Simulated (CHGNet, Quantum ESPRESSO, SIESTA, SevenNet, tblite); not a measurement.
# A vacancy of Zr in twisted Zr2CO2 MXene alternating trilayer, 21.79° (105 atoms): do the methods agree on the site?

At which of several sites of twisted Zr2CO2 MXene alternating trilayer, 21.79° (105 atoms) does a vacancy of Zr cost least, and do cheaper methods find the same site as plane waves?

Results are calculated, not measured.

### Step 1. The structure

The cell holds 105 atoms (21 C, 42 Zr and 42 O), with edges of 8.76, 8.76 and 31.49 Å. Recipe: Zr2CO2 MXene (a = 3.31 Å) under Zr2CO2 MXene (a = 3.31 Å), alternating trilayer, commensurate cell of 7 unit cells a layer, twist 21.79 deg; facing planes 2.88, 2.81 Å apart; 12 Å of vacuum; layers as built, displaced by a Gaussian of 0.01 Å. Then the atoms were relaxed with SevenNet 0 in the fixed cell. Regions: layer 1, 35 atoms; layer 2, 35 atoms; layer 3, 35 atoms.

### Step 2. The reference input

Quantum ESPRESSO 7.5: Kohn-Sham DFT, PBE+D3(BJ), SSSP efficiency 1.3.0 pseudopotentials, plane waves. Its input, pw.in, for the unchanged cell:

```
&control
  calculation = 'scf'
  pseudo_dir = './pseudo'
  outdir = './tmp'
  disk_io = 'none'
  tprnfor = .true.
/
&system
  ibrav = 0
  nat = 105
  ntyp = 3
  ecutwfc = 60
  ecutrho = 480
  nosym = .true.
  occupations = 'smearing'
  smearing = 'fd'
  degauss = 0.003675
  vdw_corr = 'dft-d3'
  dftd3_version = 4
  dftd3_threebody = .false.
/
&electrons
  conv_thr = 5.3e-07
  electron_maxstep = 100
  mixing_beta = 0.4
  mixing_mode = 'local-TF'
  diagonalization = 'david'
/
ATOMIC_SPECIES
C 12.011 C.upf
Zr 91.224 Zr.upf
O 15.999 O.upf
CELL_PARAMETERS angstrom
8.75740 0.00000 0.00000
-4.37870 7.58413 0.00000
0.00000 0.00000 31.49000
ATOMIC_POSITIONS crystal
C 0.99996 0.00041 0.27528
Zr 0.19031 0.23852 0.31964
Zr 0.23808 0.04815 0.23174
O 0.23822 0.04888 0.34856
[... 99 atom lines left out ...]
O 0.09632 0.61940 0.79788
O 0.04786 0.81022 0.65080
K_POINTS gamma
```

```console
$ OMP_NUM_THREADS=1 mpirun -np 4 pw.x -in pw.in > output.txt
```

The job ended after 16 min (4 MPI ranks of Arm Neoverse V2, shared host; peak memory 8.2 GiB; 64 min of CPU time).

It converged with an r.m.s. force component of 0.12 eV/Å.

### Step 3. The levels

The levels share the cells and solve them as single points, though not every level runs every cell. CPU time is summed over a level's finished runs, on a host shared with the other runs, so it is rough; the force column is the median over cells of the r.m.s. difference of force components from the reference.

| level | basis or training data | k-points | runs finished | CPU time | peak memory (GiB) | force difference (meV/Å) |
| --- | --- | --- | --- | --- | --- | --- |
| QE, PBE+D3(BJ) | plane waves, SSSP efficiency, 60/480 Ry | Γ | 4 of 4 | 3.8 h | 8.2 | reference |
| tblite GFN1-xTB | tight binding with its own dispersion term | Γ | 1 of 3 | - | - | 596 |
| CHGNet 0.3.0 | trained on PBE(+U) plane-wave data | - | 4 of 4 | - | - | 559 |
| SevenNet 0 | trained on PBE(+U) plane-wave data | - | 4 of 4 | - | - | 215 |

Runs without a converged result: tblite GFN1-xTB, 2 single points (not converged). A level enters a table below only where it finished every cell that the table needs.

The reference's own r.m.s. force component runs from 117 to 245 meV/Å over these cells. SevenNet 0 relaxed the atoms, so in the cells that it relaxed its own forces are small, and its entry isn't an independent test there.

### Step 4. The sites

Each changed cell was relaxed with SevenNet 0 before the single points. Neighbours are the site's nearest atoms before the change.

```csv
site,nearest atoms,their mean distance (Å),atoms within 6 Å,region,largest move on relaxing (Å),longest force left in the reference (eV/Å)
Zr98,C3O3,2.24,72,layer 3,0.36,1.14
Zr102,C3O3,2.24,55,layer 3,0.34,1.32
Zr57,C3O3,2.24,71,layer 2,0.28,0.99
```

### Step 5. Site energies

All changed cells hold the same atoms, so within one level their energies compare with no chemical potential. Energies in eV, less that of Zr98, the reference's cheapest site; the last column is the largest deviation from the reference once each row's mean is taken off.

```csv
level,Zr98,Zr102,Zr57,cheapest,largest deviation
"QE, PBE+D3(BJ)",0.00,0.16,0.38,Zr98,-
CHGNet 0.3.0,0.00,0.31,0.19,Zr98,0.17
SevenNet 0,0.00,0.19,0.34,Zr98,0.03
```

### Step 6. What came out

In the reference the cheapest site is Zr98 (C3O3, layer 3) and the dearest Zr57 (C3O3, layer 2), 0.38 eV higher. All 2 other levels pick the same cheapest site, and 1 gives the whole order. SevenNet 0 follows the reference most closely (0.03 eV at worst) and CHGNet 0.3.0 least (0.17 eV).

The reference's gap of 1.47 eV in the unchanged cell becomes 0.25 eV between partly filled levels and the next empty one (Zr98), 0.42 eV (Zr102) and 0.23 eV between partly filled levels and the next empty one (Zr57).

**Limits.** The geometries are those of SevenNet 0; forces of up to 1.3 eV/Å remain in the reference, so relaxing in DFT would lower the energies, by amounts that can differ from site to site and can change the order. For SevenNet 0 alone these are relaxed energies. Defects interact with their periodic images. Only 3 of the 42 Zr sites are compared. Learned potentials don't solve for electrons, so the charge or spin state of a defect can't be set in them. The reference samples only Γ, in a cell whose shortest periodic width is 8 Å. The reference isn't exact: its cutoffs and mesh weren't converged further here. The learned potentials mimic data converged in k, so the sampling error of the reference's coarse mesh counts against them here, while programs on the same mesh share it. SevenNet 0 has no dispersion term, so gaps between layers after its relaxation can differ from those built and from the real ones. The slab repeats along its normal with no dipole correction. Where levels are smeared, the DFT runs use Fermi–Dirac occupations at 580 K (0.05 eV), and energies are free energies.

[Logs are printed without paths, hosts, clocks, repeated set-up lines and the standing remarks that a program may print on its own settings, such as how far it seeks lower states.]

[Hosts, paths, dates, database ids (printed as entryN), source tags and the programs' standing remarks are cut or masked in the printed files.]
